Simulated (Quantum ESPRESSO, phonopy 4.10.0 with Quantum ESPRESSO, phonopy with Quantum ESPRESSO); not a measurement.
# MoS2, 2 layers: zone-centre modes from displaced atoms

Is this structure of MoS2, 2 layers stable at the zone centre?

Program: Quantum ESPRESSO 7.5. Level of theory: DFT LDA, plane waves, GBRV ultrasoft pseudopotentials (first level). Results are calculated unless marked as measured.

Most raw output is cut from this account.

**1. The starting structure**

The cell holds 6 atoms: 2 Mo and 4 S. Cell: a = 3.160 Å, b = 3.160 Å, c = 24.290 Å, α = 90.0°, β = 90.0°, γ = 120.0°. Vacuum lies along c.

**2. The level's own cell, Quantum ESPRESSO LDA**

A level has its own equilibrium cell, which is sought here; levels that aren't relaxed below take the first one's cell. Plane waves with GBRV ultrasoft potentials: the basis doesn't move with the atoms and converges with the cutoff.

The input, relax.py:

```python
import os
import numpy as np
from ase.io import read, write
from ase.calculators.espresso import Espresso, EspressoProfile
from ase.constraints import FixSymmetry
from ase.optimize import BFGS
from ase.filters import FrechetCellFilter

def calculator(label):
    return Espresso(profile=EspressoProfile(command='mpirun -n 8 pw.x -nk 8', pseudo_dir=os.path.abspath('pseudo')), directory=label,
                    pseudopotentials={'Mo': 'Mo.upf', 'S': 'S.upf'}, kpts=(9, 9, 1),
                    input_data=dict(ecutwfc=54.0, ecutrho=324.0, occupations='smearing', smearing='gaussian', degauss=0.002, conv_thr=1e-10,
                                    mixing_beta=0.7, electron_maxstep=200, tprnfor=True, tstress=True))

atoms = read('POSCAR')
atoms.set_constraint(FixSymmetry(atoms, symprec=1e-3))
atoms.calc = calculator('relax')
opt = BFGS(FrechetCellFilter(atoms, mask=[1, 1, 0, 0, 0, 1]), trajectory='relax.traj')
if not opt.run(fmax=0.002, steps=80):
    raise RuntimeError('relaxation not converged')
print('cell', atoms.cell.cellpar().round(4), 'volume per atom', round(atoms.get_volume() / len(atoms), 4))
```

The input, POSCAR:

```
Mo S 
 1.0000000000000000
     1.5800000000000001   -2.7366402759588260    0.0000000000000000
     1.5800000000000001    2.7366402759588260    0.0000000000000000
     0.0000000000000000    0.0000000000000000   24.2899999999999991
 Mo  S  
   2   4
Direct
  0.3333333333333332  0.6666666666666665  0.3734046932894195
  0.6666666666666665  0.3333333333333333  0.6265953067105805
  0.6666666666666665  0.3333333333333333  0.4380403458213257
  0.6666666666666665  0.3333333333333333  0.3087690407575134
  0.3333333333333332  0.6666666666666665  0.6912309592424866
  0.3333333333333332  0.6666666666666665  0.5619596541786743
```

Started as:

```bash
> python relax.py
```

The job ended after 8.6 min (8 MPI ranks of Arm Neoverse V1, shared host; 68 min of CPU time).

Step by step:

```
step  energy less that of the first step (eV)  largest force (eV/Å)  volume (Å³)
   1                                   0.0000                0.5897       210.05
   2                                  -0.0239                0.4006       209.46
   3                                  -0.0529                0.1279       207.55
   4                                  -0.0546                0.1194       207.36
   5                                  -0.0633                0.0797       204.92
   6                                  -0.0637                0.0382       204.68
   7                                  -0.0637                0.0164       204.61
   8                                  -0.0638                0.0230       204.61
   9                                  -0.0639                0.0686       204.59
  10                                  -0.0643                0.1051       204.60
  11                                  -0.0651                0.1424       204.66
  12                                  -0.0659                0.1200       204.74
  13                                  -0.0663                0.0496       204.79
  14                                  -0.0664                0.0027       204.80
  15                                  -0.0664                0.0001       204.79
```

```
cell as run  before  after  change
      a (Å)   3.160  3.120  -1.3 %
      b (Å)   3.160  3.120  -1.3 %
```

The atoms that moved most (Å, along periodic axes as changes of fractional coordinates times the final cell, across vacuum about the mean position):

```
atom     dx     dy      dz  length
  S4  0.000  0.000   0.078   0.078
  S5  0.000  0.000  -0.078   0.078
 Mo2  0.000  0.000  -0.061   0.061
 Mo1  0.000  0.000   0.061   0.061
  S3  0.000  0.000   0.046   0.046
  S6  0.000  0.000  -0.046   0.046
```

Final coordinates:

```cif
data_structure
_symmetry_space_group_name_H-M 'P 1'
_symmetry_Int_Tables_number 1
_cell_length_a 3.1202
_cell_length_b 3.1202
_cell_length_c 24.2900
_cell_angle_alpha 90.000
_cell_angle_beta 90.000
_cell_angle_gamma 120.000
_cell_volume 204.79
loop_
_atom_site_label
_atom_site_type_symbol
_atom_site_fract_x
_atom_site_fract_y
_atom_site_fract_z
_atom_site_occupancy
Mo1 Mo 0.33333 0.66667 0.37590 1
Mo2 Mo 0.66667 0.33333 0.62410 1
S3 S 0.66667 0.33333 0.43994 1
S4 S 0.66667 0.33333 0.31198 1
S5 S 0.33333 0.66667 0.68802 1
S6 S 0.33333 0.66667 0.56006 1
```

Numbers from this step:

| Quantity | Value |
| --- | --- |
| area per atom | 1.405 Å² |

The cutoff is raised for this step, since the stress converges more slowly than the forces and a low one would shrink the cell.

**3. Forces on displaced atoms, Quantum ESPRESSO LDA (own cell)**

At the zone centre all cells move alike, so single atoms of the unit cell are moved, by 0.02 Å along the few directions that symmetry leaves unlike. In this tall cell the chosen directions point almost along c, so the in-plane shifts are only some thousandths of an Å and the in-plane and shear modes carry more noise.

The input, forces.py:

```python
import os
import numpy as np
from ase.io import read, write
from ase.calculators.espresso import Espresso, EspressoProfile
from glob import glob

def calculator(label):
    return Espresso(profile=EspressoProfile(command='mpirun -n 8 pw.x -nk 8', pseudo_dir=os.path.abspath('pseudo')), directory=label,
                    pseudopotentials={'Mo': 'Mo.upf', 'S': 'S.upf'}, kpts=(9, 9, 1),
                    input_data=dict(ecutwfc=40.0, ecutrho=240.0, occupations='smearing', smearing='gaussian', degauss=0.002, conv_thr=1e-10,
                                    mixing_beta=0.7, electron_maxstep=200, tprnfor=True, tstress=False))

forces = []
for name in sorted(glob('POSCAR-*')):
    atoms = read(name, format='vasp')
    atoms.calc = calculator(name.replace('POSCAR', 'disp'))
    forces.append(atoms.get_forces())
    print(name, 'energy', round(atoms.get_potential_energy(), 6), 'eV  largest force', round(float(abs(forces[-1]).max()), 5), 'eV/A', flush=True)
np.save('forces.npy', np.array(forces))
```

The input, POSCAR:

```
Mo S 
 1.0000000000000000
     1.5600878690905626   -2.7021514535367177    0.0000000000000000
     1.5600878690905622    2.7021514535367173    0.0000000000000000
     0.0000000000000000    0.0000000000000000   24.2899999999999991
 Mo  S  
   2   4
Direct
  0.3333333333333332  0.6666666666666665  0.3759007000000000
  0.6666666666666665  0.3333333333333333  0.6240992999999999
  0.6666666666666665  0.3333333333333333  0.4399403000000000
  0.6666666666666665  0.3333333333333333  0.3119848000000000
  0.3333333333333332  0.6666666666666665  0.6880152000000000
  0.3333333333333332  0.6666666666666665  0.5600597000000000
```

The input, displace.py:

```python
import phonopy
from phonopy.interface.calculator import read_crystal_structure, write_supercells_with_displacements

cell, info = read_crystal_structure('POSCAR', interface_mode='vasp')
ph = phonopy.Phonopy(cell, supercell_matrix=[1, 1, 1], primitive_matrix='P')
ph.generate_displacements(distance=0.02)
write_supercells_with_displacements('vasp', ph.supercell, ph.supercells_with_displacements)
ph.save('phonopy_disp.yaml')
print(len(ph.supercells_with_displacements), 'displaced supercells of', len(ph.supercell), 'atoms')
```

Started as:

```bash
> python displace.py
> python forces.py
```

The job ended after 5.2 min (8 MPI ranks).

The largest force components lie between 0.35 and 0.64 eV/Å. The forces are taken at 40 Ry, well under the cutoff of the relaxation, so they carry a larger basis error.

**4. From forces to phonons, Quantum ESPRESSO LDA (own cell)**

Forces over shifts give the constants, symmetry fills in the rest, and the drift of the forces is removed so that the acoustic modes vanish at Γ.

The input, phonons.py:

```python
import numpy as np
import phonopy

ph = phonopy.load('phonopy_disp.yaml', produce_fc=False, is_nac=False)
f = np.load('forces.npy')
ph.forces = f - f.mean(axis=1, keepdims=True)
ph.produce_force_constants()
ph.symmetrize_force_constants()
ph.run_qpoints([[0, 0, 0]])
print('THz', np.round(ph.qpoints.frequencies[0], 3))
ph.set_irreps([0, 0, 0], degeneracy_tolerance=0.05)
ph.show_irreps()
```

Started as:

```bash
> python phonons.py
```

Worked out from the results:

* highest optical zone-centre mode (no LO-TO term): 476.8 cm⁻¹
* lowest optical zone-centre mode: 25.18 cm⁻¹

No LO-TO term; unit eigenvectors of the mass-weighted matrix. Modes at Γ, with each element's share of the kinetic energy:

```
mode  frequency (cm⁻¹)  Mo %  S %
   1               0.0    60   40
   2               0.0    60   40
   3               0.0    60   40
   4              25.2    60   40
   5              25.2    60   40
   6              40.1    60   40
   7             289.2     0  100
   8             289.2     0  100
   9             290.6     0  100
  10             290.6     0  100
  11             390.9    40   60
  12             390.9    40   60
  13             391.1    40   60
  14             391.1    40   60
  15             410.6     0  100
  16             412.8     0  100
  17             475.9    40   60
  18             476.8    40   60
```

Displacements in mode 4 (25.2 cm⁻¹), the largest set to 1:
```
Mo1 -0.99 -0.34  0.00
Mo2  0.99  0.34  0.00
S3  -0.97 -0.34  0.00
S4  -1.00 -0.35  0.00
S5   1.00  0.35  0.00
S6   0.97  0.34  0.00
```

Displacements in mode 13 (391.1 cm⁻¹), the largest set to 1:
```
Mo1  0.66  0.64  0.00
Mo2  0.66  0.64  0.00
S3  -0.97 -0.94  0.00
S4  -1.00 -0.98  0.00
S5  -1.00 -0.98  0.00
S6  -0.97 -0.94  0.00
```

The lowest optical mode at Γ lies at 25 cm⁻¹. The 3 lowest optical modes, in which whole layers slide or breathe, lie at 25 and 40 cm⁻¹.

**5. Relaxing the cell, Quantum ESPRESSO PBEsol**

The potential files change with the level, under the same file names as before.

This step: DFT PBEsol, plane waves, GBRV ultrasoft pseudopotentials (Quantum ESPRESSO 7.5).

relax.py is that of step 2.

POSCAR is that of step 3.

Started as:

```bash
> python relax.py
```

Elapsed: 9.5 min, on 8 MPI ranks.

Relaxation path:

```
step  energy less that of the first step (eV)  largest force (eV/Å)  volume (Å³)
   1                                   0.0000                0.2317       204.79
   2                                  -0.0038                0.1527       205.06
   3                                  -0.0091                0.0873       205.97
   4                                  -0.0098                0.1017       206.19
   5                                  -0.0126                0.1095       207.36
   6                                  -0.0134                0.0657       207.74
   7                                  -0.0137                0.0334       207.80
   8                                  -0.0138                0.0389       207.77
   9                                  -0.0140                0.0527       207.68
  10                                  -0.0145                0.0854       207.56
  11                                  -0.0158                0.1293       207.35
  12                                  -0.0177                0.1479       207.17
  13                                  -0.0200                0.0994       207.11
  14                                  -0.0207                0.0336       207.23
  15                                  -0.0208                0.0041       207.30
  16                                  -0.0208                0.0006       207.30
```

```
cell as run  before  after  change
      a (Å)   3.120  3.139  +0.6 %
      b (Å)   3.120  3.139  +0.6 %
```

The atoms that moved most (Å, along periodic axes as changes of fractional coordinates times the final cell, across vacuum about the mean position):

```
atom     dx     dy      dz  length
  S4  0.000  0.000  -0.131   0.131
  S5  0.000  0.000   0.131   0.131
 Mo2  0.000  0.000   0.126   0.126
 Mo1  0.000  0.000  -0.126   0.126
  S3  0.000  0.000  -0.122   0.122
  S6  0.000  0.000   0.122   0.122
```

Final coordinates:

```
Mo S
1.0
     1.56961   -2.71865    0.00000
     1.56961    2.71865    0.00000
     0.00000    0.00000   24.29000
Mo S
2 4
Direct
  0.33333 0.66667 0.37073
  0.66667 0.33333 0.62927
  0.66667 0.33333 0.43492
  0.66667 0.33333 0.30660
  0.33333 0.66667 0.69340
  0.33333 0.66667 0.56508
```

Numbers from this step:

```
area per atom : 1.422 Å²
```

The cutoff is raised for this step, since the stress converges more slowly than the forces and a low one would shrink the cell.

**6. Displaced cells, Quantum ESPRESSO PBEsol (own cell)**

In this tall cell the chosen directions point almost along c, so the in-plane shifts are only some thousandths of an Å and the in-plane and shear modes carry more noise.

forces.py is that of step 3.

The input, POSCAR:

```
Mo S 
 1.0000000000000000
     1.5696116963758115   -2.7186472062772791    0.0000000000000000
     1.5696116963758109    2.7186472062772786    0.0000000000000000
     0.0000000000000000    0.0000000000000000   24.2899999999999991
 Mo  S  
   2   4
Direct
  0.3333333333333334  0.6666666666666667  0.3707299000000000
  0.6666666666666666  0.3333333333333334  0.6292701000000001
  0.6666666666666666  0.3333333333333334  0.4349161000000000
  0.6666666666666666  0.3333333333333334  0.3066015000000000
  0.3333333333333334  0.6666666666666667  0.6933984999999999
  0.3333333333333334  0.6666666666666667  0.5650839000000000
```

displace.py is that of step 3.

Started as:

```bash
> python displace.py
> python forces.py
```

Run time: 5.2 min. Hardware: 8 MPI ranks; 41 min of CPU time.

The largest force components lie between 0.34 and 0.63 eV/Å. The forces are taken at 40 Ry, well under the cutoff of the relaxation, so they carry a larger basis error.

**7. Force constants by phonopy, Quantum ESPRESSO PBEsol (own cell)**

phonons.py is that of step 4.

Started as:

```bash
> python phonons.py
```

Numbers from this step:

* highest optical zone-centre mode (no LO-TO term): 471.8 cm⁻¹
* lowest optical zone-centre mode: 14.91 cm⁻¹

No LO-TO term; unit eigenvectors of the mass-weighted matrix. Modes at Γ, with each element's share of the kinetic energy:

```
mode  frequency (cm⁻¹)  Mo %  S %
   1               0.0    60   40
   2               0.0    60   40
   3               0.0    60   40
   4              14.9    60   40
   5              14.9    60   40
   6              27.2    60   40
   7             285.6     0  100
   8             285.6     0  100
   9             286.4     0  100
  10             286.4     0  100
  11             386.0    40   60
  12             386.0    40   60
  13             386.0    40   60
  14             386.0    40   60
  15             406.1     0  100
  16             406.8     0  100
  17             471.3    40   60
  18             471.8    40   60
```

Displacements in mode 4 (14.9 cm⁻¹), the largest set to 1:
```
Mo1 -0.78 -1.00  0.00
Mo2  0.78  1.00  0.00
S3  -0.77 -0.99  0.00
S4  -0.78 -1.00  0.00
S5   0.78  1.00  0.00
S6   0.77  0.99  0.00
```

Displacements in mode 17 (471.3 cm⁻¹), the largest set to 1:
```
Mo1  0.00  0.00  0.66
Mo2  0.00  0.00  0.66
S3   0.00  0.00 -0.96
S4   0.00  0.00 -1.00
S5   0.00  0.00 -1.00
S6   0.00  0.00 -0.96
```

The highest optical mode goes from 477 cm⁻¹ in the first level to 472 cm⁻¹, in a cell 1.2 % larger, which alone would push it that way. The 3 lowest optical modes, in which whole layers slide or breathe, lie at 15 and 27 cm⁻¹.

**8. Side by side: Quantum ESPRESSO LDA GBRV ultrasoft 40 (own cell) and Quantum ESPRESSO PBEsol GBRV ultrasoft 40 (own cell)**

Modes are matched by rank at each shared wavevector, so modes of unlike symmetry can be paired where their order differs.

Numbers from this step:

```yaml
root_mean_square_difference: 6.53 cm⁻¹
largest_difference: 12.86 cm⁻¹
```

The 12 of 15 modes that differ most. Frequencies side by side:

```
q (reciprocal lattice)  mode  Quantum ESPRESSO LDA GBRV ultrasoft 40 (own cell) (cm⁻¹)  Quantum ESPRESSO PBEsol GBRV ultrasoft 40 (own cell) (cm⁻¹)
                 0 0 0     4                                                     25.18                                                        14.91
                 0 0 0     5                                                     25.18                                                        14.91
                 0 0 0     6                                                     40.09                                                        27.23
                 0 0 0     9                                                     290.6                                                        286.4
                 0 0 0    11                                                     390.9                                                          386
                 0 0 0    12                                                     390.9                                                          386
                 0 0 0    13                                                     391.1                                                          386
                 0 0 0    14                                                     391.1                                                          386
                 0 0 0    15                                                     410.6                                                        406.1
                 0 0 0    16                                                     412.8                                                        406.8
                 0 0 0    17                                                     475.9                                                        471.3
                 0 0 0    18                                                     476.8                                                        471.8
```

The largest difference on the solved modes is 12.9 cm⁻¹, 2.7 % of the first level's highest frequency, between 40 and 27 cm⁻¹ as paired by rank.

**9. The ladder**

Results and cost are set side by side.

Optical modes at the zone centre, no LO-TO term; the CPU times of displaced-cell rows hold their relaxation where they had one. Levels:

```
                                               level  volume (Å³/atom)  highest (cm⁻¹)  median (cm⁻¹)  lowest optical (cm⁻¹)  imaginary modes  CPU time (s)
   Quantum ESPRESSO LDA GBRV ultrasoft 40 (own cell)             34.13           476.8          390.9                   25.2                0          6605
Quantum ESPRESSO PBEsol GBRV ultrasoft 40 (own cell)             34.55           471.8            386                   14.9                0          7025
```

The highest mode spans 471.8 to 476.8 cm⁻¹ over the rows.

**10. Summary of results**

```json
{
  "space group after relaxation": "P-3m1",
  "highest and lowest optical mode, Quantum ESPRESSO LDA GBRV ultrasoft 40 (own cell)": "477 and 25 cm⁻¹",
  "highest and lowest optical mode, Quantum ESPRESSO PBEsol GBRV ultrasoft 40 (own cell)": "472 and 15 cm⁻¹",
  "highest optical zone-centre mode (no LO-TO term) (first level)": "476.8 cm⁻¹"
}
```

In words: With Quantum ESPRESSO LDA the optical modes of MoS2 at the zone centre run from 25 to 477 cm⁻¹, so it is stable at Γ. Each in its own relaxed cell, Quantum ESPRESSO PBEsol GBRV ultrasoft 40 misses Quantum ESPRESSO LDA GBRV ultrasoft 40 by 1.4 % of its highest frequency (root mean square). The rigid-layer modes lie at 25 and 40 cm⁻¹ with LDA; 15 and 27 cm⁻¹ with PBEsol. The shear modes among them rest on in-plane shifts of a few thousandths of an Å and are less sure than the breathing modes. Where modes are paired by rank, a crossing of modes can hide larger changes than these shares show. No row of the table has an imaginary mode at the zone centre; other wavevectors were not solved. These are harmonic frequencies at zero temperature: anharmonic shifts and linewidths and thermal expansion are left out. The sheet is repeated along c with vacuum between and no cut of the Coulomb interaction. The slab follows the bulk's usual stacking. Volumes include the vacuum, so their changes are changes of area. Without a dispersion term the binding between layers is left to the functional's own error: LDA binds by chance, gradient-corrected functionals hardly bind.

[Host names and launcher messages were left out of these logs when they were recorded.]

[Logs are printed without paths, hosts, clocks, repeated set-up lines and the standing remarks that a program may print on its own settings, such as how far it seeks lower states.]

[Hosts, paths, dates, database ids (printed as entryN), source tags and the programs' standing remarks are cut or masked in the printed files.]
